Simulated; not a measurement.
# Collinear magnetic orders of 1 ML Co on Ir(111), fcc site, 2 substrate layers, part 2 of 2

A self-consistent run ends on one state, which hangs on the start. Several orders of 1 ML Co on Ir(111), fcc site, 2 substrate layers are therefore started and their energies compared.

Plane-wave spin-polarised DFT; first run at PBEsol; each input names its own settings.

So far: Starting point; A first, coarse relaxation; Relaxing the structure.

### Step 4. Run 1 (ferro +)

Level of this step: PBEsol; plane-wave spin-polarised DFT, collinear, PAW, self-consistent single point; PAW set soft_1.

The density is converged from the given moments; the state reached depends on that start.

All moments start parallel, the simplest order.

Contents of input.yaml:

```yaml
crystal:
  lattice:
    - [2.70906759, 0.0, 0.0]
    - [-1.3545338, 2.34612135, 0.0]
    - [0.0, 0.0, 18.29455]
  atoms:
    - { symbol: Ir, position: [0.0, 0.0, 0.38569639] }
    - { symbol: Ir, position: [0.66666667, 0.33333333, 0.50512559] }
    - { symbol: Co, position: [0.33333333, 0.66666667, 0.61271302], spin: 2.0 }
magnetization:
  spin_polarized: true
kpoints:
  mp_grid: { grid: [16, 16, 1] }
hamiltonian:
  xc: pbesol
  pseudopotentials: { kind: paw, paw: { folder: soft_1 }, xc_functional: pbe }
scf:
  occupations: { method: fermi_dirac, width: 0.1 }
  lower_state_search: "off"
checkpoint:
  write: ground.run
  compress: false
  write_wavefunctions: false
  write_every: 100000
```

The run is started by

```
> dft run input.yaml --threads 4 --pin off --max-ram 8192MiB --backend cpu --events-out ev --progress --plain --runs-dir out
```

Numbers of over 12 decimals in the logs are rounded to 6 here.

What it wrote:

```text
[...]
Crystal: 3 atoms, lattice volume = 116.277 Å³
Basis set: ecut = 420 eV, 2311 PW (Γ)
Bands: 32, of which v1, the nominal top of the filled ones, is band 26 counted from 1 (25 counted from 0)
Symmetry: 6 space group operations
[...]
k-points: 30 of 256 (time reversal used)
[...]
Starting moments: Σ|m| = 2 μB on 1 of 3 sites
[...]
SCF iter   1: F=—  HF=-28693.102363 eV  |F-HF|=—  |Δ(HF+E_count)|=         —  Δρ=1.16e-1 (↑3.12e-2 ↓1.16e-1)  dr2=6.23e1  dr2_m=2.40e0  M=0.802 μB ∫|m|=0.906 μB  β_m=0.30  ethr=3.10e-3  ⟨swp⟩=8.8  Hψ=9908  notcnv=0
[...]
SCF iter  23: F=-28691.607689 eV  HF=-28691.607689 eV  |F-HF|=5.35e-10  |Δ(HF+E_count)|=   1.39e-9  Δρ=7.96e-7 (↑4.00e-7 ↓7.96e-7)  dr2=7.03e-10  dr2_m=3.17e-10  M=1.781 μB ∫|m|=2.199 μB  ethr=2.93e-11  ⟨swp⟩=1.2  Hψ=4856  notcnv=0
SCF 1 converged in 23 iterations: F = -28691.607689 eV  dr2 = 7.03e-10
[...]
SCF converged after 23 iterations
an eigenvalue changed by more than its tolerance at an iteration that met the thresholds in force, so the SCF went on 1 time: the last check found none over its tolerance
Magnetization: 1.7811 μB (26.3906 up, 24.6094 down)
Absolute magnetization: 2.2000 μB (∫|ρ↑−ρ↓|, with the PAW one-centre terms)
[...]
Per-site moments (μB) at R_I (Å): [(-0.128582, 1.108402), (0.172091, 1.037043), (1.759175, 1.037043)]
Free energy (F): -28691.607689 eV
[...]
Internal energy: -28691.485330 eV  (E = F + TS)
E sigma→0 (E₀):  -28691.546510 eV
Entropy (-TS):   -0.122359 eV (-40.786 meV/atom)
Fermi energy:    4.576653 eV
[...]
```

Elapsed: 12 s, on 4 threads of Arm Neoverse V1, shared host; peak memory 0.46 GiB.

Site moment by atom:

```csv
atom,site moment (μB)
Ir1,-0.13
Ir2,0.17
Co3,1.76
```

The run ends ferromagnetic, with moments up to 1.76 μB.

### Step 5. Order 2, typed as antiferro q=(0,1/2,0) +−

Wavevectors q are in fractions of the reciprocal vectors of the first cell as typed.

Now an order with opposed moments, at the same cutoff and smearing.

The cell is doubled to 6 atoms to hold this order.

input.yaml, the sections that differ from step 4:

```yaml
crystal:
  lattice:
    - [2.70906759, 0.0, 0.0]
    - [-2.7090676, 4.6922427, 0.0]
    - [0.0, 0.0, 18.29455]
  atoms:
    - { symbol: Ir, position: [0.0, 0.0, 0.38569639] }
    - { symbol: Ir, position: [0.0, 0.5, 0.38569639] }
    - { symbol: Ir, position: [0.66666667, 0.166666665, 0.50512559] }
    - { symbol: Ir, position: [0.66666667, 0.666666665, 0.50512559] }
    - { symbol: Co, position: [0.33333333, 0.333333335, 0.61271302], spin: 2.0 }
    - { symbol: Co, position: [0.33333333, 0.833333335, 0.61271302], spin: -2.0 }
kpoints:
  mp_grid: { grid: [16, 8, 1] }
output:
  write_density: true
  write_potential: true
  elf: true
  volumetric_format: npy
# magnetization, hamiltonian, scf, checkpoint: as in step 4
```

What it wrote:

```text
[...]
Crystal: 6 atoms, lattice volume = 232.553 Å³
Basis set: ecut = 420 eV, 4555 PW (Γ)
Bands: 64, of which v1, the nominal top of the filled ones, is band 51 counted from 1 (50 counted from 0)
Symmetry: 2 space group operations
[...]
k-points: 41 of 128 (time reversal used)
[...]
Starting moments: Σ|m| = 4 μB on 2 of 6 sites
Starting magnetic order: antiferromagnet; a translation exchanges its spin sublattices: spin-degenerate at every k-point
[...]
SCF iter   1: F=—  HF=-57386.194338 eV  |F-HF|=—  |Δ(HF+E_count)|=         —  Δρ=9.01e-2 (↑9.01e-2 ↓9.01e-2)  dr2=1.37e2  dr2_m=5.65e0  M=0.000 μB ∫|m|=1.498 μB  β_m=0.30  ethr=3.10e-3  ⟨swp⟩=8.8  Hψ=12428  notcnv=0  defer=29
[...]
SCF iter  20: F=-57382.947820 eV  HF=-57382.947820 eV  |F-HF|=2.04e-9  |Δ(HF+E_count)|=   8.26e-8  Δρ=7.59e-7 (↑7.58e-7 ↓7.59e-7)  dr2=2.96e-9  dr2_m=2.44e-10  M=0.000 μB ∫|m|=3.577 μB  ethr=9.80e-11  ⟨swp⟩=1.5  Hψ=5667  notcnv=0
SCF 1 converged in 20 iterations: F = -57382.947820 eV  dr2 = 2.96e-9
[...]
WARN: The output density's exchange-correlation potential varies sharply where the density is thin. Do not read a vacuum level from v_tot or v_xc, or from such a field of the output density. On a cell that repeats whose density bears no net charge and no dipole along the vacuum's axis use v_es (v_loc + v_h of the components); under efield.dipole_correction with no amplitude use v_es + v_field, which holds any externa [...]
SCF converged after 20 iterations
Magnetization: 0.0000 μB (51.0000 up, 51.0000 down)
Absolute magnetization: 3.5814 μB (∫|ρ↑−ρ↓|, with the PAW one-centre terms)
[...]
Per-site moments (μB) at R_I (Å): [(-0.105772, 1.108402), (0.105772, 1.108402), (0.043585, 1.037043), (-0.043585, 1.037043), (1.486077, 1.037043), (-1.486077, 1.037043)]
Free energy (F): -57382.947820 eV
[...]
Internal energy: -57382.632655 eV  (E = F + TS)
E sigma→0 (E₀):  -57382.790237 eV
Entropy (-TS):   -0.315164 eV (-52.527 meV/atom)
Fermi energy:    4.597654 eV
[...]
--- Band table (eV; the first three rows and the last of 82) ---
  k-point 0 ↑: bands = [... 47 lower, 3.9360, 4.1550, 4.2250, 4.8018, 4.8671, 5.0658, 5.1331, 5.2538, ... 9 higher]
  k-point 1 ↑: bands = [... 47 lower, 3.8675, 4.1581, 4.2881, 4.5802, 4.6814, 4.8013, 5.0661, 5.0681, ... 9 higher]
  k-point 2 ↑: bands = [... 47 lower, 3.5822, 3.7887, 4.0344, 4.1262, 4.6005, 4.6590, 4.9098, 5.1204, ... 9 higher]
  k-point 40 ↓: bands = [... 47 lower, 3.7813, 3.9686, 4.4811, 4.5667, 5.2169, 5.4141, 5.6009, 6.8697, ... 9 higher]
```

It took 34 s on 4 threads; peak memory 1.4 GiB.

Site moment by atom:

```
atom  site moment (μB)
 Ir1             -0.11
 Ir2              0.11
 Ir3              0.04
 Ir4             -0.04
 Co5              1.49
 Co6             -1.49
```

The run ends antiferromagnetic, with moments up to 1.49 μB, 44.6 meV an atom above the first run in free energy.

### Step 6. The states side by side

Lowest of the starts tried; no proof of the ground state. Ranking, by row:

| typed order | final state | order kept | energy over the lowest (meV an atom) | energy (meV a magnetic atom) | largest moment (μB) | net moment (μB a cell) | atoms |
| --- | --- | --- | --- | --- | --- | --- | --- |
| ferro + | ferromagnetic | yes | 0 | 0 | 1.759 | 1.781 | 3 |
| antiferro q=(0,1/2,0) +- | antiferromagnetic | yes | 44.59 | 133.8 | 1.486 | 0 | 6 |

### Step 7. Outcome

```yaml
lowest_state_found: ferromagnetic (typed ferro +)
largest_site_moment_in_that_state: 1.76 μB
net_moment_a_cell_in_that_state: 1.78 μB
next_state: antiferromagnetic, 134 meV a magnetic atom higher
```

**Reading.** Of the runs that finished, the ferromagnetic state from the start «ferro +» lies lowest, with moments up to 1.76 μB, 134 meV a magnetic atom below the next, an antiferromagnetic state. The moment on Co3 and its copies runs from 1.49 to 1.76 μB over the orders, so it hangs on the order, and a model of rigid spins is rough.

**Limits.** Only free energies at a smearing of 0.1 eV are compared; with states at the Fermi level the differences shift at zero width. Only 2 distinct collinear end states were compared; further patterns, canted and longer-period orders are not in the ranking. The program's own search for lower states was off in the run that this rests on.

[Logs and program files are shortened in this print: banners, set-up blocks, solver, clock and traceback lines can be left out without a mark of their own.]

[Logs are printed without paths, hosts, clocks, repeated set-up lines and the standing remarks that a program may print on its own settings, such as how far it seeks lower states.]

[Hosts, paths, dates, database ids (printed as entryN), source tags and the programs' standing remarks are cut or masked in the printed files.]

[Where a cell is said to come from a database of computed structures, the database is the Materials Project.]
